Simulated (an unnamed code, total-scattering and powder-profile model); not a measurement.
## Cell from a noisy scan: V2CdSe4

Simulated profile: kinematic lines, pseudo-Voigt shape with a Gaussian part from the instrument and a Lorentzian part 0.9λ/(D cos θ) + 4ε tan θ from the sample; no absorption or asymmetry.

Set-up: X-rays of λ = 0.4592 Å; 2° to 17° in steps of 0.005°; instrument width H² = U tan²θ + V tan θ + W with U = 0.00076, V = -5.22e-05, W = 0.000234 deg²; strongest peak 3000 counts, Poisson noise, background 2 % of it at low angle. The phase is pure V2CdSe4. The structure is made up (other elements in a known structure type) and was relaxed with DFT (PBEsol) in that symmetry; it need not be stable. Peaks picked from the smoothed scan:

```
2θ (°)  height  FWHM (°)
 4.730     4.8     0.067
 6.637    15.8     0.067
 8.154   100.0     0.063
 9.319     1.5     0.075
 9.474     2.1     0.053
10.447    10.7     0.063
10.589    10.0     0.049
11.573    13.2     0.059
13.296    48.0     0.068
13.404    24.9     0.034
14.219     5.3     0.063
14.773     1.6     0.059
14.978     1.5     0.048
15.521    16.4     0.051
15.710    26.4     0.065
```

Picked widths are read at half the prominence, so those of peaks with close neighbours or at the end of the range are artefacts.

Q: What cell do the peaks give, and how far can it be trusted?

On tetragonal axes (1/d² = (h² + k²)/a² + l²/c²) the peaks free of neighbours at other d are 4.730° = 100, 6.637° = 101, 8.154° = 111, 10.447° = 102, 10.589° = 210, 11.573° = 211, 15.521° = 113, 15.710° = 311. Least squares on the picked positions gives a = 5.5634 Å, c = 5.6573 Å, r.m.s. 0.0010° in 2θ. The other picked peaks are weak, overlap or lie at the end of the range, and are left out of the fit.

The simulation used a = 5.5633 Å, c = 5.6570 Å in P-42m, with crystallites of 40 nm; 21 lines above 0.2 % of the strongest lie in the range and 15 maxima were picked. The fitted edges miss the true ones by up to 0.0003 Å.

In the true structure no condition holds for general hkl: the lattice is primitive. The space group sets no further condition on zones or rows. Absences alone leave P4, P-4, P4/m, P422, P4mm, P-42m, P-4m2 and P4/mmm; intensities must choose among them. The listed lines don't settle it: they also obey conditions that the true group lacks (for one, 00l: l=2n), since the lines that break them are weak, overlapped or out of range. Groups such as P4_2, P4_2/m and P4_222, each with conditions of its own, can't be excluded from this list.

Measured cost: 1.8 min on 4 threads of Arm Neoverse V1, shared host (unnamed code, cell relaxation, PBEsol, spin-polarised, V2CdSe4, 7 atoms, k-mesh 5×5×5, cutoff 420 eV).

[Logs are printed without paths, hosts, clocks, repeated set-up lines and the standing remarks that a program may print on its own settings, such as how far it seeks lower states.]

[A formula made up here can match a known compound.]
